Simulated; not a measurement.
# Lattice dynamics of GeF2 (model cell, started as fluorite), part 3 of 3

Aim: the vibrations of GeF2 (model cell, started as fluorite), their spectra, and whether the structure is stable.

DFT PBEsol, scalar-relativistic, plane waves, PAW.

So far. Step 4 (Tight relaxation): The forces vanish by symmetry and the pressure is 0.001 GPa, within the tolerances set. The cell now holds 13.51 Å³/atom. Step 5 (Zone-centre response): Before it was imposed, the acoustic sum rule was missed by 1.9e-5 eV/Å² and the charge sum rule by 2.1e-5 e. Small misses are needed for a sound result but don't prove that mesh and cutoff are converged. The relaxed cell has a = 5.453 Å (conventional setting).

The structure was built from a prototype and need not be the compound's stable phase.

## (6) The dispersion (continued)

Interpolated from a 4×4×4 q mesh, with the LO-TO term (at Γ the limit along the path; where Γ stands inside the path, tables give the limit on arrival). The phonon branches at the labelled points (cm⁻¹):

```csv
point,branch 1,branch 2,branch 3,branch 4,branch 5,branch 6,branch 7,branch 8,branch 9
Γ,-113,-113,0,0,0,261,261,261,376
halfway,-130,-130,56,56,160,193,229,229,370
X,-127,-127,25,92,92,176,176,230,360
halfway,-124,-109,37,73,107,172,184,222,357
U,-120,-68,-41,70,140,160,198,202,352
jump to K,-120,-68,-41,70,140,160,198,202,352
halfway,-114,-105,69,107,139,192,224,237,345
Γ,-113,-113,0,0,0,261,261,261,376
halfway,-115,-115,74,74,115,216,241,241,353
L,-124,-124,48,117,117,216,216,237,312
halfway,-117,-115,44,130,131,184,188,222,338
W,-118,67,70,72,72,185,185,194,349
halfway,-122,-93,45,84,96,176,184,214,354
X,-127,-127,25,92,92,176,176,230,360
```

The phonon branches as a text plot (rows in cm⁻¹):

```
    365 |****************         **********                  ***
    344 |                *********          ***       ********
    322 |                                      *******
    300 |
    279 |
    257 |***                      *********
    235 |   ****    ***        *****      ************         **
    214 |    ** ****   *** *******          ********* ***    **
    192 |      ******  ***** ** *                   **** ******
    170 |      **    ***********                       **   *****
    149 |                 ***  **
    127 |    **  *      **   *** *           *   ********
    105 |   *          *    *   * **       ** ***        *   **
     84 |        *******   ***** *        * ** *         * ******
     62 |  *   **       ***     *****    * *    *        ****
     41 | * ***     *  *          ****    *      ********    **
     19 | **         ** *           **  **                     **
     -3 |*                            **
    -24 |                                                *
    -46 |                **                                 *
    -68 |                **                                  *
    -89 |               *                               *
   -111 |******        * ********************      *************
   -133 |      **********   ****             *******          ***
         Γ           X  U|K            Γ         L        W     X
```

Tetrahedra on a 20×20×20 mesh, mean over bins of 5 cm-1. Interpolated from a 4×4×4 q mesh. The phonon density of states by wavenumber; read off at these points:

```csv
wavenumber (cm⁻¹),phonon density of states (1/cm⁻¹/cell)
-142,0.00271
-128,0.0573
-118,0.0857
-112,0.0655
-102,0.0188
-88,0.00328
-72,0.00161
-58,5.9e-4
-42,3.5e-4
-32,2.6e-4
-18,2.5e-4
-2,3.0e-4
12,6.7e-4
28,0.00242
42,0.0105
52,0.0186
68,0.0255
82,0.0453
98,0.0225
112,0.0307
122,0.0321
138,0.0238
152,0.0094
168,0.0115
182,0.0480
188,0.0613
192,0.0384
208,0.0369
212,0.0513
222,0.0466
238,0.0222
252,0.00556
268,0
278,0
292,0
308,0
322,0.00382
338,0.0167
348,0.0473
362,0.0134
378,3.0e-5
```

The partial phonon density of states has structure finer than the step of the table below, so its rows give means over 20 cm⁻¹, whole bins alone (the curve runs from -153 to 396 cm⁻¹). Peaks (cm⁻¹: height): F -115.3: 0.0329, 81.7: 0.0290, 119.7: 0.0203, 185.4: 0.0330, 226.9: 0.0339, 347.8: 0.0370; Ge -118.8: 0.0428, 81.7: 0.0131, 119.7: 0.0137, 185.4: 0.0195, 216.5: 0.0172.

Phonopy on the run's constants, 17x17x17 mesh, Gaussian sigma 3.9 cm-1. Interpolated from a 4×4×4 q mesh. Partial phonon density of states against wavenumber; means over each step; values in 1/cm⁻¹/cell:

```csv
wavenumber (cm⁻¹),F,Ge
-140,0.00864,0.00697
-120,0.0296,0.0331
-100,0.00974,0.00823
-80,0.00157,6.0e-4
-60,8.2e-4,2.8e-4
-40,1.5e-4,7.0e-5
-20,3.3e-4,1.1e-4
0,2.4e-5,4.5e-5
20,6.4e-4,6.8e-4
40,0.00726,0.00368
60,0.0137,0.00678
80,0.0243,0.0109
100,0.0171,0.00737
120,0.0190,0.0122
140,0.0119,0.00874
160,0.00630,0.00411
180,0.0242,0.0144
200,0.0264,0.0106
220,0.0322,0.0142
240,0.0185,0.00194
260,0.00255,2.0e-6
280,2.3e-6,0
300,4.9e-5,1.0e-7
320,0.00334,1.6e-4
340,0.0231,0.00201
360,0.0175,0.00253
380,9.3e-4,3.5e-4
```

Symmetry leaves 8 wavevectors to solve. The lowest mode among them, the acoustic zeros apart, lies at q = (0, 0.25, -0.25) and is imaginary, 131.9i cm⁻¹, so the energy falls along it. Between them the interpolated path dips to 143i cm⁻¹.

## (7) Another isotope

An isotope changes the mass and not the force constants, so no new electronic calculation is needed; the shifts show which modes move this element.

The same force constants with the mass of Ge changed from 72.630 to 75.921 u (phonopy, no LO-TO term). Both lists are sorted by frequency; levels can cross, so a row need not hold one and the same mode. Modes under 3 cm⁻¹ are left out. Isotope shifts, by row:

```csv
q,rank,natural mass (cm⁻¹),changed mass (cm⁻¹)
0 0 0,1,-112.5,-111.7
0 0 0,2,-112.5,-111.7
0 0 0,3,-112.5,-111.7
0 0 0,7,260.6,260.6
0 0 0,8,260.6,260.6
0 0 0,9,260.6,260.6
0 0 0.25,1,-115.4,-114.1
0 0 0.25,2,-115.4,-114.1
0 0 0.25,3,74.21,73.43
0 0 0.25,4,74.21,73.43
0 0 0.25,5,115.4,113.8
0 0 0.25,6,216.2,215.8
0 0 0.25,7,240.9,240.9
0 0 0.25,8,240.9,240.9
0 0 0.25,9,353.1,351
0 0 -0.5,1,-124.5,-122.9
0 0 -0.5,2,-124.5,-122.9
0 0 -0.5,3,47.78,47.52
0 0 -0.5,4,116.8,115.8
0 0 -0.5,5,116.8,115.8
0 0 -0.5,6,216.2,216.2
0 0 -0.5,7,216.2,216.2
0 0 -0.5,8,237.3,233.4
0 0 -0.5,9,312.2,312.2
0 0.25 0.25,1,-130.4,-129.3
0 0.25 0.25,2,-130.4,-129.3
0 0.25 0.25,3,56.51,55.83
0 0.25 0.25,4,56.51,55.83
0 0.25 0.25,5,160.2,157.5
0 0.25 0.25,6,193.3,193.3
0 0.25 0.25,7,229.4,229.2
0 0.25 0.25,8,229.4,229.2
0 0.25 0.25,9,370.4,368.5
```

A mode of this element alone would shift by -2.19 %. The highest zone-centre frequency without the field goes from 260.6 to 260.6 cm⁻¹ (+0.0 %).

## (8) What came out

| Item | Value |
| --- | --- |
| space group after relaxation (within 0.01 Å) | Fm-3m |
| volume per atom | 13.5 Å³ |
| gap on the k-mesh | 3.71 eV |
| highest optical mode at the zone centre (no LO-TO term) | 261 cm⁻¹ |
| top of the zone-centre spectrum with the field | 376 cm⁻¹ |
| lowest optical zone-centre mode | -113 cm⁻¹ |
| mean high-frequency dielectric constant | 3.90 |
| largest Born charge (third of the trace) | 3.51 e |
| lowest mode on the q mesh (acoustic modes at Γ apart) | -132 cm⁻¹ |
| highest frequency on the path or at a solved wavevector | 376 cm⁻¹ |
| imaginary modes on the 4×4×4 q mesh | yes |

In words: Modes are clearly imaginary (beyond 10i cm⁻¹) at 8 of the 8 irreducible wavevectors, most at q = (0, 0.25, -0.25) (131.9i cm⁻¹), so this structure is not a minimum of the energy. Without the field, the optical modes at Γ span -113 to 261 cm⁻¹ (negative means imaginary). The highest mode in this list at Γ, 260.6 cm⁻¹, is mostly motion of F (100 % of the kinetic energy). With the macroscopic field of the longitudinal modes the top of the zone-centre spectrum lies at 376 cm⁻¹, against 261 cm⁻¹ without it. Averaged over orientations, the strongest Raman line at 532 nm and 300 K is at 261 cm⁻¹. The program warns that the interpolation holds no quadrupole term, so branches close to Γ can be off in this crystal. The starting cell was built on a prototype and not taken from a measurement, so the phase need not exist. These are harmonic frequencies at zero temperature: anharmonic shifts, linewidths and thermal expansion are left out.

Measured cost of this study's runs, whether or not they are used above (PBEsol, GeF2, cutoff 420 eV), all on 4 threads of Arm Neoverse V1, shared host:

| run | atoms | k-mesh | q-mesh | runs | wall time |
| --- | --- | --- | --- | --- | --- |
| SCF | 3 | 6×6×6 | – | 1 | 0.44 s |
| cell relaxation | 3 | 6×6×6 | – | 2 | 1.2 to 2 s each |
| cell relaxation | 3 | 8×8×8 | – | 1 | 1.5 s |
| DFPT phonons and Raman tensors | 3 | 8×8×8 | – | 1 | 96 s |
| DFPT phonons | 3 | 8×8×8 | 4×4×4 | 1 | 1.8 min |
| SCF | 12 | 6×4×4 | – | 8 | 6.7 to 9.6 s each |
| cell relaxation | 12 | 6×4×4 | – | 1 | 4 min |
| SCF | 12 | 6×6×2 | – | 19 | 3.5 to 7.1 s each |
| cell relaxation | 12 | 6×6×2 | – | 3 | 68 s to 4.6 min each |

[Logs are printed without paths, hosts, clocks, repeated set-up lines and the standing remarks that a program may print on its own settings, such as how far it seeks lower states.]

[Hosts, paths, dates, database ids (printed as entryN), source tags and the programs' standing remarks are cut or masked in the printed files.]
